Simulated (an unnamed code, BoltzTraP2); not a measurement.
# Band extrema and thermoelectric coefficients of NaAgH2 (invented, CuAu-ordered zincblende type), part 4 of 4

Wanted: the gap, valleys, effective masses and constant-relaxation-time transport of NaAgH2 (invented, CuAu-ordered zincblende type).

unnamed code; DFT PBEsol, scalar-relativistic, plane waves, PAW.

So far, gap on the ground-state mesh (eV): step 2 (a first look on a coarse mesh) 1.23; step 3 (relaxing cell and atoms) 0.976; step 4 (relaxing cell and atoms, k-mesh 8×8×6, smearing width 0.02 eV) 0.644; step 9 (k-mesh 8×8×6, smearing width 0.01 eV, other band count) 0.644. Also hole density-of-states mass at 300 K (m_e): step 10 (Boltzmann transport at constant relaxation time) 1.61.

**11. BoltzTraP2**

BoltzTraP2 reads the same dense bands, as an independent check.

This step: DFT PBEsol, scalar-relativistic, plane waves, PAW; rigid bands, constant relaxation time (BoltzTraP2 26.3.1).

On the command line:

```bash
> btp2 -vv -n 2 interpolate -m 5 -e -0.1 -E 0.1 boltztrap.boltztrap
> btp2 -vv -n 2 integrate interpolation.bt2 250:800:250
```

Numbers of over 12 decimals in the logs are rounded to 6 here.

The program printed:

```text
[... loader messages cut ...]
INFO    │ successfully loaded a VASP calculation
INFO    │ Fermi energy: 0.251757
INFO    │ Number of independent second-order linear response tensors: 2
INFO    │ Nvalence (before BANDANA) = 30.0
INFO    │ BANDANA output
INFO    │ 13 0.105493 0.199204 True
INFO    │ 14 0.130077 0.238884 True
INFO    │ 15 0.263584 0.452808 True
INFO    │ 16 0.348804 0.519131 True
INFO    │ Nvalence (after BANDANA chops off low and high lying bands) = 4.0
INFO    │ there are 385 irreducible k points in the input
INFO    │ 1925 irreducible k points have been requested
INFO    │ 16 unique rotations
INFO    │ 30800 total k points in the sphere
INFO    │ 2259 irreducible k points have been generated
INFO    │ the interpolation took 0.497 s
INFO    │ about to save the results to <dir>
INFO    │ saving the results took 0.0565 s
INFO    │ successfully loaded a BT2 calculation
INFO    │ Fermi energy: 0.251757
INFO    │ sucessfully loaded interpolation.bt2
INFO    │ rebuilding the bands took 0.242 s
INFO    │ computing the DOS took 0.134 s
INFO    │ smoothing the DOS took 0.000678 s
INFO    │ Temperatures: [250. 500. 750.]
INFO    │ Fermi level from DFT: 0.251757
INFO    │ Refined Fermi level: 0.251737
INFO    │ Intrinsic chemical potential for each T: [0.25173681 0.25173681 0.25173681]
INFO    │ Chemical potentials: [0.12693986 0.12733541 0.12773096 0.12812651 0.12852207 0.12891762
INFO    │  ...
INFO    │ computing the FD moments took 0.285 s
INFO    │ trace output file: interpolation.trace
INFO    │ conductivity/seebeck output file: interpolation.condtens
INFO    │ Hall coefficient output file: interpolation.halltens
INFO    │ JSON output file: interpolation.btj
```

Wall time 4.7 s (2 threads of Arm Neoverse V2, shared host); peak memory 0.45 GiB; 4.9 s of CPU time.

Resolved: 1.6 or more steps of the interpolation mesh to the thermal or Fermi wavevector, and some 400 points in the thermal shell; interpolated between the rows of .condtens and .halltens to the stated doping; y agrees with x. Transport, by row:

| T (K) | doping (cm^-3, + holes) | mu - E_VBM (eV) | S x (uV/K) | S z (uV/K) | sigma/tau x (1/(Ω m s)) | sigma/tau z (1/(Ω m s)) | kappa_e/tau x (W/(m K s)) | kappa_e/tau z (W/(m K s)) | R_H xyz, B along z (cm³/C) | resolved by the mesh |
| --- | --- | --- | --- | --- | --- | --- | --- | --- | --- | --- |
| 250 | -1.00e21 | 1.034 | -58.1 | -18 | 5.29e19 | 4.76e19 | 2.92e14 | 3.52e14 | -0.00476 | no |
| 250 | -3.00e20 | 0.8154 | -62.7 | -56.2 | 1.34e19 | 1.72e19 | 9.29e13 | 1.01e14 | -0.02 | no |
| 250 | -1.00e20 | 0.7207 | -109.2 | -101.3 | 4.55e18 | 6.05e18 | 2.35e13 | 3.25e13 | -0.0562 | no |
| 250 | -3.00e19 | 0.6664 | -183.6 | -176.3 | 1.30e18 | 1.89e18 | 6.84e12 | 8.83e12 | -0.195 | no |
| 250 | -1.00e19 | 0.6344 | -270.9 | -266.6 | 4.34e17 | 6.29e17 | 2.11e12 | 2.79e12 | -0.58 | no |
| 250 | -1.00e18 | 0.581 | -467.2 | -461 | 4.31e16 | 6.30e16 | 2.02e11 | 2.79e11 | -5.83 | no |
| 250 | 1.00e18 | 0.0785 | 543.1 | 543.6 | 4.56e16 | 3.29e16 | 2.28e11 | 1.54e11 | 6.01 | no |
| 250 | 1.00e19 | 0.0273 | 346.9 | 346.5 | 4.55e17 | 3.30e17 | 2.30e12 | 1.56e12 | 0.601 | no |
| 250 | 3.00e19 | 2.00e-4 | 256.8 | 255 | 1.36e18 | 9.89e17 | 7.01e12 | 4.81e12 | 0.201 | no |
| 250 | 1.00e20 | -0.0372 | 169.1 | 163.1 | 4.51e18 | 3.28e18 | 2.41e13 | 1.69e13 | 0.0599 | no |
| 250 | 3.00e20 | -0.0901 | 94.1 | 96 | 1.44e19 | 9.80e18 | 7.31e13 | 5.35e13 | 0.0183 | no |
| 250 | 1.00e21 | -0.1971 | 56.6 | 49.6 | 5.16e19 | 3.15e19 | 2.46e14 | 1.90e14 | 0.00473 | no |
| 500 | -1.00e21 | 1.029 | -57 | -42.4 | 5.21e19 | 5.17e19 | 5.61e14 | 6.27e14 | -0.00487 | yes |
| 500 | -3.00e20 | 0.8077 | -102.9 | -90.7 | 1.46e19 | 1.72e19 | 1.55e14 | 1.82e14 | -0.0179 | no |
| 500 | -1.00e20 | 0.7031 | -173.7 | -161.5 | 4.64e18 | 5.97e18 | 4.72e13 | 5.72e13 | -0.0558 | no |
| 500 | -3.00e19 | 0.63 | -268.5 | -255.8 | 1.36e18 | 1.82e18 | 1.34e13 | 1.65e13 | -0.189 | yes |
| 500 | -1.00e19 | 0.5765 | -360.2 | -347.8 | 4.51e17 | 6.10e17 | 4.38e12 | 5.40e12 | -0.569 | yes |
| 500 | -1.00e18 | 0.4746 | -553.6 | -543 | 4.52e16 | 6.13e16 | 5.70e11 | 6.31e11 | -5.65 | yes |
| 500 | 1.00e18 | 0.2062 | 638.8 | 631.3 | 4.63e16 | 3.27e16 | 5.93e11 | 4.96e11 | 5.69 | yes |
| 500 | 1.00e19 | 0.106 | 444.6 | 440.1 | 4.61e17 | 3.25e17 | 4.61e12 | 3.19e12 | 0.573 | yes |
| 500 | 3.00e19 | 0.0564 | 351.4 | 346.9 | 1.38e18 | 9.75e17 | 1.39e13 | 9.57e12 | 0.19 | yes |
| 500 | 1.00e20 | -0.0033 | 252.4 | 247.9 | 4.63e18 | 3.24e18 | 4.69e13 | 3.25e13 | 0.0566 | yes |
| 500 | 3.00e20 | -0.0717 | 169.2 | 165.4 | 1.40e19 | 9.65e18 | 1.47e14 | 1.01e14 | 0.0184 | no |
| 500 | 1.00e21 | -0.1871 | 95.7 | 96.1 | 4.73e19 | 3.14e19 | 5.14e14 | 3.61e14 | 0.00514 | no |
| 750 | -1.00e21 | 1.023 | -72.4 | -63.1 | 5.12e19 | 5.18e19 | 8.43e14 | 8.78e14 | -0.00499 | yes |
| 750 | -3.00e20 | 0.7938 | -138.1 | -126.1 | 1.47e19 | 1.69e19 | 2.28e14 | 2.54e14 | -0.0177 | no |
| 750 | -1.00e20 | 0.6742 | -219.9 | -205.8 | 4.75e18 | 5.82e18 | 7.08e13 | 8.11e13 | -0.0547 | yes |
| 750 | -3.00e19 | 0.5788 | -317.3 | -303.3 | 1.41e18 | 1.77e18 | 2.22e13 | 2.49e13 | -0.184 | yes |
| 750 | -1.00e19 | 0.5033 | -398.4 | -389.5 | 4.76e17 | 6.01e17 | 1.27e13 | 1.19e13 | -0.533 | yes |
| 750 | -1.00e18 | 0.3835 | -206.1 | -330.5 | 1.05e17 | 1.17e17 | 2.83e13 | 2.22e13 | -1.1 | no |
| 750 | 1.00e18 | 0.321 | 293.8 | 120 | 1.05e17 | 8.98e16 | 2.85e13 | 2.83e13 | 1.04 | yes |
| 750 | 1.00e19 | 0.2027 | 488.7 | 474.7 | 4.72e17 | 3.29e17 | 1.30e13 | 1.23e13 | 0.525 | yes |
| 750 | 3.00e19 | 0.1306 | 407.3 | 402.6 | 1.39e18 | 9.62e17 | 2.28e13 | 1.69e13 | 0.181 | yes |
| 750 | 1.00e20 | 0.0468 | 307.5 | 304.2 | 4.63e18 | 3.19e18 | 7.03e13 | 4.91e13 | 0.0542 | yes |
| 750 | 3.00e20 | -0.0406 | 219.8 | 217.2 | 1.39e19 | 9.51e18 | 2.13e14 | 1.48e14 | 0.0178 | yes |
| 750 | 1.00e21 | -0.1698 | 135.6 | 136 | 4.61e19 | 3.11e19 | 7.38e14 | 5.05e14 | 0.00505 | yes |

**12. Summary of results**

| Item | Value |
| --- | --- |
| gap | 0.643 eV, indirect |
| valence-band maximum | Γ–M at 0.49 |
| conduction-band minimum | R |
| electron masses (mₑ) | 0.43, 0.613, 0.85 |
| electron valleys | 2 |
| hole masses (mₑ) | 0.531, 0.59, 0.849 |
| hole valleys | 4 |
| Seebeck coefficient at 300 K, n-type 1e19 cm⁻³ (x, y, z) | -296, -296, -286 µV/K |
| Seebeck coefficient at 300 K, p-type 1e19 cm⁻³ (x, y, z) | 374, 374, 370 µV/K |

**Reading.** NaAgH2 (invented, CuAu-ordered zincblende type) has an indirect gap of 0.64 eV at this level, from Γ–M at 0.49 to R, with conductivity masses of 0.58 mₑ (from the curvature) for electrons and 0.63 mₑ for holes. The conduction valley is anisotropic: its heaviest mass is 2.0 times its lightest. At 1e20 cm⁻³ and 300 K the power factor over τ is larger for holes, by a factor of 2.1; equal relaxation times are assumed, which favours heavy bands. At low doping and high temperature, carriers excited across this gap cut the Seebeck coefficient and raise the Lorenz number. Between 1e17 and 1e18 cm⁻³ the Seebeck coefficient of holes falls by 198 µV/K, the (k/e) ln 10 = 198 µV/K a decade of a non-degenerate gas. The Lorenz number goes from 1.93 there (1.86 for one parabolic band at constant τ) to 2.35 at 1e21 cm⁻³, near the degenerate limit of 2.44, in 1e-8 V²/K². Semilocal functionals usually give gaps that are too small, and light masses that are too light along with them. Spin–orbit coupling is left out, which can shift and split bands of the heavier elements. The structure was built on a prototype and is not known to exist; its stability against other structures was not tested.

[Launcher and loader lines and one remark on files are left out of these logs.]

[Logs are printed without paths, hosts, clocks, repeated set-up lines and the standing remarks that a program may print on its own settings, such as how far it seeks lower states.]

[Hosts, paths, dates, database ids (printed as entryN), source tags and the programs' standing remarks are cut or masked in the printed files.]
